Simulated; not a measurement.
# Ionisation potential and electron affinity of GaN (honeycomb monolayer)

Aim: where the band edges of GaN (honeycomb monolayer) lie below the vacuum, level by level.

Calculated with an electronic-structure code; density functionals and G0W0, plane waves, PAW, Coulomb interaction cut off across the vacuum.

This is a report of a sequence of runs, with most program output left out.

### 1. The starting structure

The cell holds 2 atoms: 1 Ga and 1 N. Cell: a = 3.212 Å, b = 3.212 Å, c = 23.200 Å, α = 90.0°, β = 90.0°, γ = 120.0°. Vacuum lies along c.

The structure was relaxed with PBE. The runs that relaxed it are not among those shown. The Coulomb interaction is cut off across the vacuum.

### 2. PBE, 9×9×1 mesh

Levels along a band path, at the cheap level, show where the edges lie and whether the meshes to come will hold them.

This step: DFT, PBE, plane waves, PAW; PAW set soft_1.

Contents of input.yaml:

```yaml
crystal:
  lattice:
    - [3.2121602344, 0.0, 0.0]
    - [-1.6060801172, 2.781812364, 0.0]
    - [0.0, 0.0, 23.2]
  atoms:
    - { symbol: Ga, position: [0.3333333333, 0.6666666667, 0.4999998985] }
    - { symbol: "N", position: [0.6666666667, 0.3333333333, 0.5000001015] }
  periodic: [true, true, false]
kpoints:
  mp_grid: { grid: [9, 9, 1] }
  band_path:
    path:
      - [0, 0, 0]
      - [0.5, 0, 0]
      - [0.3333333333333, 0.3333333333333, 0]
      - [0, 0, 0]
    npoints: 10
hamiltonian:
  xc: pbe
  pseudopotentials: { kind: paw, paw: { folder: soft_1 } }
scf:
  occupations: { method: fermi_dirac, width: 0.02 }
  n_extra_bands: 4
output:
  eigenvalues: true
  write_density: true
  write_potential: true
  elf: true
  volumetric_format: npy
```

The run is started by

```console
$ dft run input.yaml --threads 3 --pin off --max-ram 92160MiB --backend cuda --events-out ev --progress --plain --runs-dir out --devices 1 --max-vram 13GiB
```

Elapsed: 8.6 s, on 1 × NVIDIA H100 80GB HBM3 (shared by 6 runs) with 3 threads of AMD EPYC 7R13 (Zen 3), shared host; peak memory 0.93 GiB.

Numbers from this step:

| Item | Value |
| --- | --- |
| filled bands | 9 |
| gap | 2.155 eV |
| valence top at | K |
| conduction bottom at | Γ |
| least direct gap | 2.454 eV |
| cell height | 23.2 Å |
| thickness between outer atoms | 1.78e-15 Å |
| ionisation potential (top face) | 5.294 eV |
| electron affinity (top face) | 3.138 eV |

The gap is indirect, with the least direct gap 0.30 eV higher.

Planar mean of the electrostatic potential energy against height above the sheet's middle:

```tsv
height above the sheet's middle (Å)	planar mean of the electrostatic potential energy (eV)
-4.0	-5.0e-4
-3.5	-0.00203
-3.0	-0.00904
-2.5	-0.0378
-2.0	-0.157
-1.5	-0.659
-1.0	-2.88
-0.5	-7.77
0.0	-9.12
0.5	-7.77
1.0	-2.88
1.5	-0.659
2.0	-0.157
2.5	-0.0378
3.0	-0.00904
3.5	-0.00203
4.0	-5.0e-4
```

### 3. r2SCAN, 9×9×1 mesh

r2SCAN sits between gradient functionals and hybrids in what it does to gaps, at little more than semilocal cost.

This step: DFT, r2SCAN, plane waves, PAW; PAW set soft_1.

Contents of input.yaml:

```yaml
crystal:
  lattice:
    - [3.2121602344, 0.0, 0.0]
    - [-1.6060801172, 2.781812364, 0.0]
    - [0.0, 0.0, 23.2]
  atoms:
    - { symbol: Ga, position: [0.3333333333, 0.6666666667, 0.4999998985] }
    - { symbol: "N", position: [0.6666666667, 0.3333333333, 0.5000001015] }
  periodic: [true, true, false]
kpoints:
  mp_grid: { grid: [9, 9, 1] }
  band_path:
    path: [[0.0, 0.0, 0.0], [0.5, 0.0, 0.0], [0.3333333333, 0.3333333333, 0.0]]
    npoints: 1
hamiltonian:
  xc: r2scan
  pseudopotentials: { kind: paw, paw: { folder: soft_1 } }
scf:
  occupations: { method: fixed }
  n_extra_bands: 4
output:
  eigenvalues: true
```

The job ended after 10 s (1 × NVIDIA H100 80GB HBM3 (shared by 6 runs) with 3 threads; peak memory 1.2 GiB).

Numbers from this step:

* gap: 2.580 eV
* valence top at: K
* conduction bottom at: Γ
* least direct gap: 2.826 eV
* cell height: 23.2 Å
* thickness between outer atoms: 1.78e-15 Å
* ionisation potential (top face): 5.535 eV
* electron affinity (top face): 2.955 eV

The gap stands +0.42 eV against PBE.

### 4. HSE06, 9×9×1 mesh

HSE06 mixes in a quarter of exact exchange at short range. Exchange couples all pairs of k points, which makes a full band path dear, so levels are read on the mesh and at chosen points.

This step: DFT, HSE06, plane waves, PAW; PAW set soft_1.

Changes to input.yaml since step 3:

```diff
@@ -15,3 +15,3 @@
 hamiltonian:
-  xc: r2scan
+  xc: hse06
   pseudopotentials: { kind: paw, paw: { folder: soft_1 } }
@@ -20,2 +20,3 @@
   n_extra_bands: 4
+  convergence: { dr2_threshold: 1.0e-10 }
 output:
```

It took 17 s on 1 × NVIDIA H100 80GB HBM3 (shared by 6 runs) with 3 threads; peak memory 1.4 GiB.

This step gave:

```yaml
gap: 3.407 eV
valence_top_at: K
conduction_bottom_at: Γ
least_direct_gap: 3.654 eV
ionisation_potential_top_face: 6.004 eV
electron_affinity_top_face: 2.597 eV
```

The gap stands +1.25 eV against PBE.

### 5. PBE0, 9×9×1 mesh

PBE0 differs from HSE06 by long-range exchange, so the pair shows what that tail is worth.

This step: DFT, PBE0, plane waves, PAW; PAW set soft_1.

Changes to input.yaml since step 4:

```diff
@@ -15,3 +15,3 @@
 hamiltonian:
-  xc: hse06
+  xc: pbe0
   pseudopotentials: { kind: paw, paw: { folder: soft_1 } }
@@ -20,3 +20,2 @@
   n_extra_bands: 4
-  convergence: { dr2_threshold: 1.0e-10 }
 output:
```

Run time: 20 s. Hardware: 1 × NVIDIA H100 80GB HBM3 (shared by 6 runs) with 3 threads; peak memory 1.4 GiB; 19 s of CPU time.

This step gave:

```
gap                             : 4.127 eV
valence top at                  : K
conduction bottom at            : Γ
least direct gap                : 4.356 eV
ionisation potential (top face) : 6.396 eV
electron affinity (top face)    : 2.270 eV
```

The gap stands +1.97 eV against PBE.

### 6. G0W0@PBE, 98 bands, 9×9×1 mesh

G0W0 replaces the xc potential by the self-energy, built once from these orbitals. Only a window of levels is corrected, while the sums run over the empty bands that the input names. This step takes PAW set soft_1 files.

This step: G0W0 on PBE, plane waves, PAW; PAW set soft_1.

Contents of input.yaml:

```yaml
crystal:
  lattice:
    - [3.2121602344, 0.0, 0.0]
    - [-1.6060801172, 2.781812364, 0.0]
    - [0.0, 0.0, 23.2]
  atoms:
    - { symbol: Ga, position: [0.3333333333, 0.6666666667, 0.4999998985] }
    - { symbol: "N", position: [0.6666666667, 0.3333333333, 0.5000001015] }
  periodic: [true, true, false]
kpoints:
  mp_grid: { grid: [9, 9, 1] }
hamiltonian:
  xc: pbe
  pseudopotentials: { kind: paw, paw: { folder: soft_1 } }
scf:
  occupations: { method: fixed }
gw:
  n_empty_bands: 89
  ecut_chi: 33.0
  qp_bands: [v2, c2]
  qp_kpoints: band_edges
  screening: { model: contour_deformation }
```

The job ended after 16 s (1 × NVIDIA H100 80GB HBM3 (shared by 6 runs) with 3 threads; peak memory 1.1 GiB; 16 s of CPU time).

Numbers from this step:

```
bands summed                                 : 98
plane waves in the screening matrix          : 99
G0W0 gap on the mesh                         : 4.027 eV
k of the valence top                         : 0.3333, 0.3333, 0
k of the conduction bottom                   : 0, 0, 0
starting gap on the mesh                     : 2.155 eV
least direct G0W0 gap on the computed points : 4.281 eV
```

The gap on the mesh goes from 2.16 eV to 4.03 eV, a correction of +1.87 eV. Between the two edge states, bare exchange in place of the xc potential would open the gap by 7.77 eV, and correlation takes back 5.90 eV.

### 7. G0W0@PBE, 261 bands, 9×9×1 mesh

Bands and screening cutoff are moved together, since each hides the error of the other.

Changes to input.yaml since step 6:

```diff
@@ -17,4 +17,4 @@
 gw:
-  n_empty_bands: 89
-  ecut_chi: 33.0
+  n_empty_bands: 252
+  ecut_chi: 66.0
   qp_bands: [v2, c2]
```

It took 21 s on 1 × NVIDIA H100 80GB HBM3 (shared by 6 runs) with 3 threads; peak memory 1.4 GiB; 26 s of CPU time.

This step gave:

| Property | Result |
| --- | --- |
| bands summed | 261 |
| plane waves in the screening matrix | 247 |
| G0W0 gap on the mesh | 4.132 eV |
| k of the valence top | 0.3333, 0.3333, 0 |
| k of the conduction bottom | 0, 0, 0 |
| starting gap on the mesh | 2.155 eV |
| least direct G0W0 gap on the computed points | 4.407 eV |

Against the run with 9×9×1 mesh, 89 empty bands, screening to 33 eV, PAW set soft_1 files, the gap moves by +0.10 eV.

### 8. G0W0@PBE, 552 bands, 9×9×1 mesh

Changes to input.yaml since step 7:

```diff
@@ -16,5 +16,6 @@
   occupations: { method: fixed }
+  convergence: { dr2_threshold: 1.0e-10 }
 gw:
-  n_empty_bands: 252
-  ecut_chi: 66.0
+  n_empty_bands: 543
+  ecut_chi: 110.0
   qp_bands: [v2, c2]
```

Run time: 31 s. Hardware: 1 × NVIDIA H100 80GB HBM3 (shared by 6 runs) with 3 threads; peak memory 2.3 GiB.

Numbers from this step:

```
bands summed                                 : 552
plane waves in the screening matrix          : 549
G0W0 gap on the mesh                         : 4.248 eV
k of the valence top                         : 0.3333, 0.3333, 0
k of the conduction bottom                   : 0, 0, 0
starting gap on the mesh                     : 2.156 eV
least direct G0W0 gap on the computed points : 4.551 eV
```

Against the run with 9×9×1 mesh, 252 empty bands, screening to 66 eV, PAW set soft_1 files, the gap moves by +0.12 eV.

### 9. G0W0@PBE, 1006 bands, 9×9×1 mesh

Changes to input.yaml since step 8:

```diff
@@ -16,6 +16,5 @@
   occupations: { method: fixed }
-  convergence: { dr2_threshold: 1.0e-10 }
 gw:
-  n_empty_bands: 543
-  ecut_chi: 110.0
+  n_empty_bands: 997
+  ecut_chi: 165.0
   qp_bands: [v2, c2]
```

The job ended after 2.1 min (1 × NVIDIA H100 80GB HBM3 (shared by 6 runs) with 3 threads; peak memory 4.4 GiB).

Numbers from this step:

* bands summed: 1006
* plane waves in the screening matrix: 1015
* G0W0 gap on the mesh: 4.298 eV
* k of the valence top: 0.3333, 0.3333, 0
* k of the conduction bottom: 0, 0, 0
* starting gap on the mesh: 2.155 eV
* least direct G0W0 gap on the computed points: 4.627 eV

Against the run with 9×9×1 mesh, 543 empty bands, screening to 110 eV, PAW set soft_1 files, the gap moves by +0.05 eV.

### 10. Edges on one scale

Energies in eV below the vacuum level of the top face. Times are wall times on 1 × NVIDIA H100 80GB HBM3 (shared by 6 runs) with 3 threads of AMD EPYC 7R13 (Zen 3), shared host, good to a factor of about two.

```tsv
level	mesh	ionisation potential	electron affinity	difference	time
PBE	9×9×1	5.29	3.14	2.16	8.6 s
r2SCAN	9×9×1	5.54	2.96	2.58	10 s
HSE06	9×9×1	6.00	2.60	3.41	17 s
PBE0	9×9×1	6.40	2.27	4.13	20 s
G0W0@PBE, 98 bands	9×9×1	6.01	1.99	4.03	16 s
G0W0@PBE, 261 bands	9×9×1	6.19	2.06	4.13	21 s
G0W0@PBE, 552 bands	9×9×1	6.39	2.14	4.25	31 s
G0W0@PBE, 1006 bands	9×9×1	6.53	2.24	4.30	2.1 min
```

### 11. Summary of results

| Item | Value |
| --- | --- |
| PBE | IP 5.29 eV, EA 3.14 eV |
| r2SCAN | IP 5.54 eV, EA 2.96 eV |
| HSE06 | IP 6.00 eV, EA 2.60 eV |
| PBE0 | IP 6.40 eV, EA 2.27 eV |
| G0W0@PBE, 1006 bands (short of the band limit) | IP 6.53 eV, EA 2.24 eV |
| estimated G0W0 limit | IP 6.71 eV, EA 2.35 eV |
| known limits | not at the basis limit; coarse mesh for a sheet; no spin-orbit coupling |

In words: From 98 to 1006 bands the ionisation potential grows by +0.52 eV while the gap changes by +0.27 eV. A line in one over the bands estimates limits of 6.71 eV and 2.35 eV; the pair below gives 6.57 eV for the first, so the estimate is still climbing and is likely low. Against PBE, G0W0 at that limit moves the valence edge by −1.41 eV and the conduction edge by +0.79 eV. Absolute G0W0 levels, the valence edge above all, usually converge more slowly with bands than the gap, and all values hold for this one mesh. The mesh in the plane is coarse for a sheet; gap and any exciton binding can still move on denser ones. The many-body steps are scalar-relativistic: spin-orbit coupling is not in them.

[Paths, hosts, dates, memory and timing lines, banners, echoed tables and standing remarks are left out of the program output.]

[Logs are printed without paths, hosts, clocks, repeated set-up lines and the standing remarks that a program may print on its own settings, such as how far it seeks lower states.]

[Runs of the session that timed out or met a known fault of the program may be left out.]

[Cells called generated may have been cut or substituted from an entry of the Crystallography Open Database or the Materials Project.]

[Hosts, paths, dates, database ids (printed as entryN), source tags and the programs' standing remarks are cut or masked in the printed files.]
